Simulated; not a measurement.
Computed results, one entry a study.

```
! title: Al chain started as a zigzag under tension and compression
! method: DFT PBE, plane waves, PAW; relaxation at a fixed period (and 3 further levels or steps)
! program: unnamed code
! settings of one run: stretch 1.3, cutoff 420 eV, 1×1×26 k-mesh, Fermi-Dirac occupations, smearing width 0.05 eV, collinear spin, starting moments 0.5 0.5 μB
! cost: 20 runs, 7.3 min in all on 4 threads of Arm Neoverse V1, shared host (the runs of this entry)
! notes: In doubt: warnings of the run leave room for a lower electronic state (in some of the runs), so energies may not be the lowest and differences between runs may mislead. Values taken over the cell’s volume include its vacuum. The program’s warnings: earlier solves read negative, negative dielectric reading and seeded moment not kept. No search over magnetic orders was made; another may lie lower.
! relaxed cell length: 2.456 Å
! conductance at period × 0.88: 2.00 G₀
! conductance at period × 1.0: 2.00 G₀
! conductance at period × 1.13: 4.00 G₀
! conductance at period × 1.3: 3.56 G₀
! absolute moment at period × 0.88: 0 μB
! absolute moment at period × 1.0: 0 μB
! absolute moment at period × 1.3: 0.295 μB
CELL_PARAMETERS angstrom
9.00000 0.00000 0.00000
0.00000 7.50000 0.00000
0.00000 0.00000 3.19343
ATOMIC_POSITIONS crystal
Al 0.38129 0.50000 0.00000
Al 0.61871 0.50000 0.50000
```

[Logs are printed without paths, hosts, clocks, repeated set-up lines and the standing remarks that a program may print on its own settings, such as how far it seeks lower states.]

[Hosts, paths, dates, database ids (printed as entryN), source tags and the programs' standing remarks are cut or masked in the printed files.]
